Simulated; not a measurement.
# Dielectric response of MgF2 (110) films, part 3 of 5

Aim: the electronic and static ε of rutile MgF2 (110) from films of several thicknesses in a field.

Plane-wave DFT, PBEsol, built-in PAW.

So far. Step 8 (Field on, atoms free, 12 atoms, field -0.05 V/Å): The dipole is -0.0315 e·Å, and the gap on the mesh 6.048 eV. Step 9 (Response with the atoms relaxed, 12 atoms, units 2): The induced dipole is that of a conductor 5.72 Å thick.

## 10. Relaxing the film, 18 atoms, units 3

This step: plane-wave DFT, PBEsol, built-in PAW.

System of this step: MgF2 (110), 3 units. The cell holds 18 atoms: 12 F and 6 Mg. Its edges and angles: a = 3.052 Å, b = 6.541 Å, c = 27.118 Å, α = 90.0°, β = 90.0°, γ = 90.0°. It derives from MgF2 (rutile MgF2). Vacuum lies along c.

The next thickness, treated alike, so that differences show the interior and the faces cancel.

The input, input.yaml:

```yaml
crystal:
  lattice:
    - [3.052, 0.0, 0.0]
    - [0.0, 6.54073773, 0.0]
    - [0.0, 0.0, 27.11778839]
  atoms:
    - { symbol: F, position: [0.0, 0.5, 0.331885472] }
    - { symbol: Mg, position: [0.0, 0.0, 0.3794013429] }
    - { symbol: Mg, position: [0.5, 0.5, 0.3794013429] }
    - { symbol: F, position: [0.5, 0.803, 0.3794013429] }
    - { symbol: F, position: [0.5, 0.197, 0.3794013429] }
    - { symbol: F, position: [0.0, 0.5, 0.4269172138] }
    - { symbol: F, position: [0.0, 0.0, 0.4524841291] }
    - { symbol: Mg, position: [0.0, 0.5, 0.5] }
    - { symbol: Mg, position: [0.5, 0.0, 0.5] }
    - { symbol: F, position: [0.5, 0.303, 0.5] }
    - { symbol: F, position: [0.5, 0.697, 0.5] }
    - { symbol: F, position: [0.0, 0.0, 0.5475158709] }
    - { symbol: F, position: [0.0, 0.5, 0.5730827862] }
    - { symbol: Mg, position: [0.0, 0.0, 0.6205986571] }
    - { symbol: Mg, position: [0.5, 0.5, 0.6205986571] }
    - { symbol: F, position: [0.5, 0.803, 0.6205986571] }
    - { symbol: F, position: [0.5, 0.197, 0.6205986571] }
    - { symbol: F, position: [0.0, 0.5, 0.668114528] }
kpoints:
  mp_grid: { grid: [8, 4, 1] }
hamiltonian:
  xc: pbesol
scf:
  occupations: { method: fixed }
  convergence: { dr2_threshold: 1.0e-09 }
efield:
  axis: 3
  dipole_correction: true
  ramp_position: 0.97
  ramp_width: 0.06
relax:
  f_tol: 0.003
  max_steps: 100
output:
  write_potential: true
  write_density: true
  volumetric_format: npy
```

Launch:

```bash
dft run input.yaml --threads 4 --pin off --max-ram 16384MiB --backend cpu --events-out ev --progress --plain --runs-dir out
```

Numbers of over 12 decimals in the logs are rounded to 6 here.

Output:

```text
[...]
Crystal: 18 atoms, lattice volume = 541.334 Å³
Basis set: ecut = 420 eV, 10485 PW (Γ), exchange–correlation on 48×90×384 points (8 copies of the dense FFT grid, shifted against one another)
Bands: 90, of which v1, the nominal top of the filled ones, is band 72 counted from 1 (71 counted from 0)
Symmetry: 4 space group operations
k-points: 15 of 32
[...]
- { symbol: F, position: [1.0950647338129469e-19, 0, 0.547294] }
    - { symbol: F, position: [-3.6073661640440346e-19, 0.500000, 0.573814] }
    - { symbol: Mg, position: [1.1048931637477767e-18, 0, 0.618359] }
    - { symbol: Mg, position: [0.5, 0.500000, 0.626510] }
    - { symbol: F, position: [0.5, 0.812360, 0.625658] }
    - { symbol: F, position: [0.5, 0.187640, 0.625658] }
    - { symbol: F, position: [-1.4874719560301838e-19, 0.500000, 0.668416] }
[key lines of the parts left out:]
SCF converged after 5 iterations
Free energy (F): -21105.978703 eV
Fermi energy:    -4.425666 eV
Dipole field:    D = 0.000000 V/Å  (p = 0.000000 e·Å, saw-weighted, corrected)
Work function:   Φ+ = 8.7860 eV   Φ− = 8.7860 eV
```

Wall time 88 s (4 threads of Arm Neoverse V1, shared host); peak memory 1.4 GiB.

Relaxation path:

| step | energy less that of the first step (eV) | largest force component (eV/Å) |
| --- | --- | --- |
| 1 | 0.0000 | 1.3523 |
| 2 | -0.2411 | 1.1301 |
| 3 | -0.4517 | 0.2400 |
| 4 | -0.4628 | 0.0349 |
| 5 | -0.4630 | 0.0092 |
| 6 | -0.4631 | 0.0011 |

The run keeps the 4 symmetry operations that it works with, so distortions that break them were not tested.

The atoms that moved most (Å):

| atom | dx | dy | dz | length |
| --- | --- | --- | --- | --- |
| Mg15 | 0.000 | 0.000 | 0.160 | 0.160 |
| Mg3 | 0.000 | 0.000 | -0.160 | 0.160 |
| F4 | 0.000 | 0.061 | -0.137 | 0.150 |
| F5 | 0.000 | -0.061 | -0.137 | 0.150 |
| F16 | 0.000 | 0.061 | 0.137 | 0.150 |
| F17 | 0.000 | -0.061 | 0.137 | 0.150 |
| Mg2 | 0.000 | 0.000 | 0.061 | 0.061 |
| Mg14 | 0.000 | 0.000 | -0.061 | 0.061 |

The relaxed structure:

```cif
data_structure
_symmetry_space_group_name_H-M 'P 1'
_symmetry_Int_Tables_number 1
_cell_length_a 3.0520
_cell_length_b 6.5407
_cell_length_c 27.1178
_cell_angle_alpha 90.000
_cell_angle_beta 90.000
_cell_angle_gamma 90.000
_cell_volume 541.33
loop_
_atom_site_label
_atom_site_type_symbol
_atom_site_fract_x
_atom_site_fract_y
_atom_site_fract_z
_atom_site_occupancy
F1 F 0.00000 0.50000 0.33158 1
Mg2 Mg 0.00000 0.00000 0.38164 1
Mg3 Mg 0.50000 0.50000 0.37349 1
F4 F 0.50000 0.81236 0.37434 1
F5 F 0.50000 0.18764 0.37434 1
F6 F 0.00000 0.50000 0.42619 1
F7 F 0.00000 0.00000 0.45271 1
Mg8 Mg 0.00000 0.50000 0.50000 1
Mg9 Mg 0.50000 0.00000 0.50000 1
F10 F 0.50000 0.30077 0.50000 1
F11 F 0.50000 0.69923 0.50000 1
F12 F 0.00000 0.00000 0.54729 1
F13 F 0.00000 0.50000 0.57381 1
Mg14 Mg 0.00000 0.00000 0.61836 1
Mg15 Mg 0.50000 0.50000 0.62651 1
F16 F 0.50000 0.81236 0.62566 1
F17 F 0.50000 0.18764 0.62566 1
F18 F 0.00000 0.50000 0.66842 1
```

The relaxation took 6 steps and lowered the energy by 0.46 eV; the largest force on the free atoms ends at 0.0011 eV/Å.

The gap is 5.89 eV, with the valence edge 8.79 eV and the conduction edge 2.90 eV under the upper vacuum level.

## 11. The relaxed film, single point, 18 atoms, units 3

The next thickness, treated alike, so that differences show the interior and the faces cancel.

The input, input.yaml:

```yaml
crystal:
  lattice:
    - [3.052, 0.0, 0.0]
    - [0.0, 6.54073773, 0.0]
    - [0.0, 0.0, 27.11778839]
  atoms:
    - { symbol: F, position: [0.0, 0.5, 0.3315838939] }
    - { symbol: Mg, position: [0.0, 0.0, 0.3816414604] }
    - { symbol: Mg, position: [0.5, 0.5, 0.3734902634] }
    - { symbol: F, position: [0.5, 0.8123601029, 0.3743415034] }
    - { symbol: F, position: [0.5, 0.1876398971, 0.3743415034] }
    - { symbol: F, position: [0.0, 0.5, 0.426185837] }
    - { symbol: F, position: [0.0, 0.0, 0.4527061505] }
    - { symbol: Mg, position: [0.0, 0.5, 0.4999999994] }
    - { symbol: Mg, position: [0.5, 0.0, 0.5000000013] }
    - { symbol: F, position: [0.5, 0.3007727203, 0.4999999981] }
    - { symbol: F, position: [0.5, 0.6992272797, 0.4999999981] }
    - { symbol: F, position: [0.0, 0.0, 0.5472938521] }
    - { symbol: F, position: [0.0, 0.5, 0.5738141614] }
    - { symbol: Mg, position: [0.0, 0.0, 0.6183585421] }
    - { symbol: Mg, position: [0.5, 0.5, 0.6265097369] }
    - { symbol: F, position: [0.5, 0.8123601027, 0.6256584965] }
    - { symbol: F, position: [0.5, 0.1876398973, 0.6256584965] }
    - { symbol: F, position: [0.0, 0.5, 0.6684161054] }
kpoints:
  mp_grid: { grid: [8, 4, 1] }
hamiltonian:
  xc: pbesol
scf:
  occupations: { method: fixed }
  convergence: { dr2_threshold: 1.0e-09 }
efield:
  axis: 3
  dipole_correction: true
  ramp_position: 0.97
  ramp_width: 0.06
output:
  eigenvalues: true
  write_potential: true
  write_density: true
  volumetric_format: npy
  elf: true
```

Output:

```text
[...]
Crystal: 18 atoms, lattice volume = 541.334 Å³
Basis set: ecut = 420 eV, 10485 PW (Γ)
Bands: 90, of which v1, the nominal top of the filled ones, is band 72 counted from 1 (71 counted from 0)
Symmetry: 4 space group operations
k-points: 15 of 32
[...]
k-point 1: bands = [... 68 lower, -4.7288, -4.6739, -4.5031, -4.4982, 1.7926, 2.1739, 3.2286, 4.2754, ... 14 higher]
  k-point 2: bands = [... 68 lower, -4.7104, -4.6651, -4.5564, -4.5507, 2.3417, 2.5256, 3.2469, 3.6843, ... 14 higher]
  k-point 14: bands = [... 68 lower, -4.5782, -4.5727, -4.4461, -4.4456, 5.4067, 5.4143, 6.4986, 6.6895, ... 14 higher]
[key lines of the parts left out:]
SCF converged after 9 iterations
Free energy (F): -21105.979017 eV
Fermi energy:    -4.425650 eV
Dipole field:    D = 0.000000 V/Å  (p = 0.000000 e·Å, saw-weighted, corrected)
Work function:   Φ+ = 8.7861 eV   Φ− = 8.7861 eV
```

The job ended after 26 s (4 threads; peak memory 1.6 GiB; 1.7 min of CPU time).

The gap is 5.89 eV, with the valence edge 8.79 eV and the conduction edge 2.90 eV under the upper vacuum level.

## 12. Single point, 18 atoms, units 3, field 0.05 V/Å

input.yaml, as its differences from that of step 11:

```diff
@@ -30,3 +30,3 @@
   occupations: { method: fixed }
-  convergence: { dr2_threshold: 1.0e-09 }
+  convergence: { dr2_threshold: 1.0e-10 }
 efield:
@@ -36,4 +36,4 @@
   ramp_width: 0.06
+  amplitude: 0.05
 output:
-  eigenvalues: true
   write_potential: true
@@ -41,2 +41 @@
   volumetric_format: npy
-  elf: true
```

Output:

```text
[...]
Crystal: 18 atoms, lattice volume = 541.334 Å³
Basis set: ecut = 420 eV, 10485 PW (Γ)
Bands: 90, of which v1, the nominal top of the filled ones, is band 72 counted from 1 (71 counted from 0)
Symmetry: 4 space group operations
k-points: 15 of 32
[...]
k-point 0: bands = [... 68 lower, -4.7430, -4.6036, -4.5596, -4.3424, 1.4457, 1.9430, 3.0628, 4.0436, ... 14 higher]
  k-point 1: bands = [... 68 lower, -4.7420, -4.6099, -4.5932, -4.3919, 1.7726, 2.1887, 3.2267, 4.1885, ... 14 higher]
  k-point 2: bands = [... 68 lower, -4.7411, -4.6622, -4.5809, -4.4448, 2.2969, 2.5670, 3.2397, 3.6815, ... 14 higher]
  k-point 14: bands = [... 68 lower, -4.6829, -4.5574, -4.4678, -4.3344, 5.2943, 5.5263, 6.4647, 6.7191, ... 14 higher]
[key lines of the parts left out:]
SCF converged after 12 iterations
Free energy (F): -21105.979744 eV
Fermi energy:    -4.314400 eV
Dipole field:    D = 0.009715 V/Å  (p = 0.029064 e·Å, saw-weighted, corrected)
```

Elapsed: 28 s, on 4 threads; peak memory 1.5 GiB; 1.9 min of CPU time.

The dipole is 0.0291 e·Å, and the gap on the mesh 5.760 eV.

## 13. Atoms held, 18 atoms, units 3, field -0.05 V/Å

input.yaml, as its differences from that of step 12:

```diff
@@ -36,3 +36,3 @@
   ramp_width: 0.06
-  amplitude: 0.05
+  amplitude: -0.05
 output:
```

Output:

```text
[...]
Crystal: 18 atoms, lattice volume = 541.334 Å³
Basis set: ecut = 420 eV, 10485 PW (Γ)
Bands: 90, of which v1, the nominal top of the filled ones, is band 72 counted from 1 (71 counted from 0)
Symmetry: 4 space group operations
k-points: 15 of 32
[...]
k-point 0: bands = [... 68 lower, -4.7430, -4.6036, -4.5596, -4.3424, 1.4457, 1.9430, 3.0628, 4.0436, ... 14 higher]
  k-point 1: bands = [... 68 lower, -4.7420, -4.6099, -4.5931, -4.3919, 1.7726, 2.1887, 3.2267, 4.1885, ... 14 higher]
  k-point 2: bands = [... 68 lower, -4.7411, -4.6622, -4.5809, -4.4448, 2.2969, 2.5670, 3.2397, 3.6815, ... 14 higher]
  k-point 14: bands = [... 68 lower, -4.6829, -4.5574, -4.4678, -4.3344, 5.2943, 5.5263, 6.4647, 6.7191, ... 14 higher]
[key lines of the parts left out:]
SCF converged after 12 iterations
Free energy (F): -21105.979744 eV
Fermi energy:    -4.314399 eV
Dipole field:    D = -0.009715 V/Å  (p = -0.029064 e·Å, saw-weighted, corrected)
```

Wall time 28 s (4 threads); peak memory 1.6 GiB; 1.9 min of CPU time.

The dipole is -0.0291 e·Å, and the gap on the mesh 5.760 eV.

## 14. Response with the atoms held, 18 atoms, units 3

This step: plane-wave DFT, PBEsol, built-in PAW; response to a field along the normal, atoms held.

Local field over the applied field, running mean. From the potentials at -0.05 and 0.05 V/Å; running mean over 3.27 Å, taken twice. The local field over applied field by z:

| z (Å) | local field over applied field |
| --- | --- |
| 4.5 | 0.999 |
| 5.0 | 0.997 |
| 5.5 | 0.990 |
| 6.0 | 0.976 |
| 6.5 | 0.951 |
| 7.0 | 0.912 |
| 7.5 | 0.860 |
| 8.0 | 0.799 |
| 8.5 | 0.732 |
| 9.0 | 0.665 |
| 9.5 | 0.604 |
| 10.0 | 0.558 |
| 10.5 | 0.526 |
| 11.0 | 0.506 |
| 11.5 | 0.495 |
| 12.0 | 0.491 |
| 12.5 | 0.492 |
| 13.0 | 0.493 |
| 13.5 | 0.493 |
| 14.0 | 0.493 |
| 14.5 | 0.492 |
| 15.0 | 0.491 |
| 15.5 | 0.494 |
| 16.0 | 0.503 |
| 16.5 | 0.520 |
| 17.0 | 0.549 |
| 17.5 | 0.592 |
| 18.0 | 0.650 |
| 18.5 | 0.716 |
| 19.0 | 0.783 |
| 19.5 | 0.847 |
| 20.0 | 0.901 |
| 20.5 | 0.943 |
| 21.0 | 0.971 |
| 21.5 | 0.988 |
| 22.0 | 0.996 |
| 22.5 | 0.999 |
| 23.0 | 0.998 |

The induced dipole is that of a conductor 5.27 Å thick.

## 15. Relaxing the film, 24 atoms, units 4

This step: plane-wave DFT, PBEsol, built-in PAW.

System of this step: MgF2 (110), 4 units. The cell holds 24 atoms: 16 F and 8 Mg. Its edges and angles: a = 3.052 Å, b = 6.541 Å, c = 30.388 Å, α = 90.0°, β = 90.0°, γ = 90.0°. It derives from MgF2 (rutile MgF2). Vacuum lies along c.

The next thickness, treated alike, so that differences show the interior and the faces cancel.

The input, input.yaml:

```yaml
crystal:
  lattice:
    - [3.052, 0.0, 0.0]
    - [0.0, 6.54073773, 0.0]
    - [0.0, 0.0, 30.388157253]
  atoms:
    - { symbol: F, position: [0.0, 0.5, 0.296168008] }
    - { symbol: Mg, position: [0.0, 0.0, 0.3385702281] }
    - { symbol: Mg, position: [0.5, 0.5, 0.3385702281] }
    - { symbol: F, position: [0.5, 0.803, 0.3385702281] }
    - { symbol: F, position: [0.5, 0.197, 0.3385702281] }
    - { symbol: F, position: [0.0, 0.5, 0.3809724482] }
    - { symbol: F, position: [0.0, 0.0, 0.4037878559] }
    - { symbol: Mg, position: [0.0, 0.5, 0.446190076] }
    - { symbol: Mg, position: [0.5, 0.0, 0.446190076] }
    - { symbol: F, position: [0.5, 0.303, 0.446190076] }
    - { symbol: F, position: [0.5, 0.697, 0.446190076] }
    - { symbol: F, position: [0.0, 0.0, 0.4885922961] }
    - { symbol: F, position: [0.0, 0.5, 0.5114077039] }
    - { symbol: Mg, position: [0.0, 0.0, 0.553809924] }
    - { symbol: Mg, position: [0.5, 0.5, 0.553809924] }
    - { symbol: F, position: [0.5, 0.803, 0.553809924] }
    - { symbol: F, position: [0.5, 0.197, 0.553809924] }
    - { symbol: F, position: [0.0, 0.5, 0.5962121441] }
    - { symbol: F, position: [0.0, 0.0, 0.6190275518] }
    - { symbol: Mg, position: [0.0, 0.5, 0.6614297719] }
    - { symbol: Mg, position: [0.5, 0.0, 0.6614297719] }
    - { symbol: F, position: [0.5, 0.303, 0.6614297719] }
    - { symbol: F, position: [0.5, 0.697, 0.6614297719] }
    - { symbol: F, position: [0.0, 0.0, 0.703831992] }
kpoints:
  mp_grid: { grid: [8, 4, 1] }
hamiltonian:
  xc: pbesol
scf:
  occupations: { method: fixed }
  convergence: { dr2_threshold: 1.0e-09 }
efield:
  axis: 3
  dipole_correction: true
  ramp_position: 0.97
  ramp_width: 0.06
relax:
  f_tol: 0.003
  max_steps: 100
output:
  write_potential: true
  write_density: true
  volumetric_format: npy
```

Output:

```text
[...]
Crystal: 24 atoms, lattice volume = 606.618 Å³
Basis set: ecut = 420 eV, 11755 PW (Γ), exchange–correlation on 48×90×432 points (8 copies of the dense FFT grid, shifted against one another)
Bands: 120, of which v1, the nominal top of the filled ones, is band 96 counted from 1 (95 counted from 0)
Symmetry: 4 space group operations
k-points: 15 of 32
[...]
- { symbol: F, position: [4.978985946697371e-18, 0, 0.622030] }
    - { symbol: Mg, position: [-6.5189798755035345e-18, 0.5, 0.657498] }
    - { symbol: Mg, position: [0.500000, 0, 0.669081] }
    - { symbol: F, position: [0.500000, 0.312173, 0.665352] }
    - { symbol: F, position: [0.500000, 0.687827, 0.665352] }
    - { symbol: F, position: [4.051045905092566e-18, 0, 0.706275] }
[key lines of the parts left out:]
SCF converged after 6 iterations
Free energy (F): -28141.933430 eV
Fermi energy:    -3.699329 eV
Dipole field:    D = -0.000000 V/Å  (p = -0.000000 e·Å, saw-weighted, corrected)
Work function:   Φ+ = 8.9478 eV   Φ− = 8.9478 eV
```

Elapsed: 2.9 min, on 4 threads; peak memory 1.9 GiB.

Step by step:

| step | energy less that of the first step (eV) | largest force component (eV/Å) |
| --- | --- | --- |
| 1 | 0.0000 | 1.3568 |
| 2 | -0.2647 | 1.1798 |
| 3 | -0.5090 | 0.2767 |
| 4 | -0.5256 | 0.0562 |
| 5 | -0.5254 | 0.0901 |
| 6 | -0.5269 | 0.0073 |
| 7 | -0.5269 | 0.0025 |

Relaxation step 5 was tried and not accepted.

Forces are held to the 4 operations that the run works with; a distortion that breaks them can't arise in this run.

The atoms that moved most (Å):

| atom | dx | dy | dz | length |
| --- | --- | --- | --- | --- |
| Mg3 | 0.000 | 0.000 | -0.233 | 0.233 |
| Mg21 | 0.000 | 0.000 | 0.233 | 0.233 |
| F23 | 0.000 | -0.060 | 0.119 | 0.133 |
| F22 | 0.000 | 0.060 | 0.119 | 0.133 |
| F4 | 0.000 | 0.060 | -0.119 | 0.133 |
| F5 | 0.000 | -0.060 | -0.119 | 0.133 |
| Mg2 | 0.000 | 0.000 | 0.119 | 0.119 |
| Mg20 | 0.000 | 0.000 | -0.119 | 0.119 |

The relaxation took 7 steps and lowered the energy by 0.53 eV; the largest force on the free atoms ends at 0.0025 eV/Å.

The gap is 5.97 eV, with the valence edge 8.95 eV and the conduction edge 2.98 eV under the upper vacuum level.

## 16. The relaxed film, single point, 24 atoms, units 4

The next thickness, treated alike, so that differences show the interior and the faces cancel.

The input, input.yaml:

```yaml
crystal:
  lattice:
    - [3.052, 0.0, 0.0]
    - [0.0, 6.54073773, 0.0]
    - [0.0, 0.0, 30.388157253]
  atoms:
    - { symbol: F, position: [0.0, 0.5, 0.2937248828] }
    - { symbol: Mg, position: [0.0, 0.0, 0.3425017287] }
    - { symbol: Mg, position: [0.5, 0.5, 0.3309186687] }
    - { symbol: F, position: [0.5, 0.8121729156, 0.3346482803] }
    - { symbol: F, position: [0.5, 0.1878270844, 0.3346482803] }
    - { symbol: F, position: [0.0, 0.5, 0.3779696956] }
    - { symbol: F, position: [0.0, 0.0, 0.4059517809] }
    - { symbol: Mg, position: [0.0, 0.5, 0.4426125539] }
    - { symbol: Mg, position: [0.5, 0.0, 0.4493224289] }
    - { symbol: F, position: [0.5, 0.3021598889, 0.4452622124] }
    - { symbol: F, position: [0.5, 0.6978401111, 0.4452622124] }
    - { symbol: F, position: [0.0, 0.0, 0.4909621556] }
    - { symbol: F, position: [0.0, 0.5, 0.5090378434] }
    - { symbol: Mg, position: [0.0, 0.0, 0.557387445] }
    - { symbol: Mg, position: [0.5, 0.5, 0.5506775699] }
    - { symbol: F, position: [0.5, 0.8021598888, 0.5547377875] }
    - { symbol: F, position: [0.5, 0.1978401112, 0.5547377875] }
    - { symbol: F, position: [0.0, 0.5, 0.594048219] }
    - { symbol: F, position: [0.0, 0.0, 0.6220303046] }
    - { symbol: Mg, position: [0.0, 0.5, 0.6574982716] }
    - { symbol: Mg, position: [0.5, 0.0, 0.6690813311] }
    - { symbol: F, position: [0.5, 0.312172915, 0.6653517211] }
    - { symbol: F, position: [0.5, 0.687827085, 0.6653517211] }
    - { symbol: F, position: [0.0, 0.0, 0.7062751179] }
kpoints:
  mp_grid: { grid: [8, 4, 1] }
hamiltonian:
  xc: pbesol
scf:
  occupations: { method: fixed }
  convergence: { dr2_threshold: 1.0e-09 }
efield:
  axis: 3
  dipole_correction: true
  ramp_position: 0.97
  ramp_width: 0.06
output:
  eigenvalues: true
  write_potential: true
  write_density: true
  volumetric_format: npy
```

Output:

```text
[...]
Crystal: 24 atoms, lattice volume = 606.618 Å³
Basis set: ecut = 420 eV, 11755 PW (Γ)
Bands: 120, of which v1, the nominal top of the filled ones, is band 96 counted from 1 (95 counted from 0)
Symmetry: 4 space group operations
k-points: 15 of 32
[...]
k-point 1: bands = [... 92 lower, -3.9770, -3.9692, -3.7828, -3.7823, 2.6149, 2.8546, 3.6153, 4.4985, ... 20 higher]
  k-point 2: bands = [... 92 lower, -3.9602, -3.9600, -3.8291, -3.8290, 3.2651, 3.2653, 4.0086, 4.0087, ... 20 higher]
  k-point 14: bands = [... 92 lower, -3.8418, -3.8416, -3.7173, -3.7172, 6.3039, 6.3049, 7.3713, 7.3714, ... 20 higher]
[key lines of the parts left out:]
SCF converged after 9 iterations
Free energy (F): -28141.934109 eV
Fermi energy:    -3.699428 eV
Dipole field:    D = 0.000002 V/Å  (p = 0.000007 e·Å, saw-weighted, corrected)
Work function:   Φ+ = 8.9478 eV   Φ− = 8.9479 eV
```

The job ended after 46 s (4 threads; peak memory 2.1 GiB; 3 min of CPU time).

The gap is 5.97 eV, with the valence edge 8.95 eV and the conduction edge 2.98 eV under the upper vacuum level.

## 17. Single point, 24 atoms, units 4, field 0.05 V/Å

input.yaml, as its differences from that of step 16:

```diff
@@ -36,3 +36,3 @@
   occupations: { method: fixed }
-  convergence: { dr2_threshold: 1.0e-09 }
+  convergence: { dr2_threshold: 1.0e-10 }
 efield:
@@ -42,4 +42,4 @@
   ramp_width: 0.06
+  amplitude: 0.05
 output:
-  eigenvalues: true
   write_potential: true
```

Output:

```text
[...]
Crystal: 24 atoms, lattice volume = 606.618 Å³
Basis set: ecut = 420 eV, 11755 PW (Γ)
Bands: 120, of which v1, the nominal top of the filled ones, is band 96 counted from 1 (95 counted from 0)
Symmetry: 4 space group operations
k-points: 15 of 32
[...]
k-point 0: bands = [... 92 lower, -3.9779, -3.8895, -3.8369, -3.5882, 2.2316, 2.5952, 3.3902, 4.3366, ... 20 higher]
  k-point 1: bands = [... 92 lower, -3.9770, -3.9334, -3.8262, -3.6317, 2.5703, 2.8896, 3.6151, 4.4942, ... 20 higher]
  k-point 2: bands = [... 92 lower, -3.9798, -3.9761, -3.8128, -3.6781, 3.1318, 3.3927, 3.9711, 4.0308, ... 20 higher]
  k-point 14: bands = [... 92 lower, -3.9918, -3.8711, -3.6914, -3.5635, 6.1493, 6.4590, 7.2569, 7.4696, ... 20 higher]
[key lines of the parts left out:]
SCF converged after 12 iterations
Free energy (F): -28141.935067 eV
Fermi energy:    -3.545883 eV
Dipole field:    D = 0.011431 V/Å  (p = 0.038321 e·Å, saw-weighted, corrected)
```

Run time: 50 s. Hardware: 4 threads; peak memory 2.1 GiB; 3.3 min of CPU time.

The dipole is 0.0383 e·Å, and the gap on the mesh 5.777 eV.

[end of part 3 of 5]

[Logs are printed without paths, hosts, clocks, repeated set-up lines and the standing remarks that a program may print on its own settings, such as how far it seeks lower states.]

[Hosts, paths, dates, database ids (printed as entryN), source tags and the programs' standing remarks are cut or masked in the printed files.]

[Maps of the electrostatic potential energy from the program leave out the sawtooth potential of an applied field or a dipole correction, so their vacuum need not be flat; planar profiles and work functions include it.]
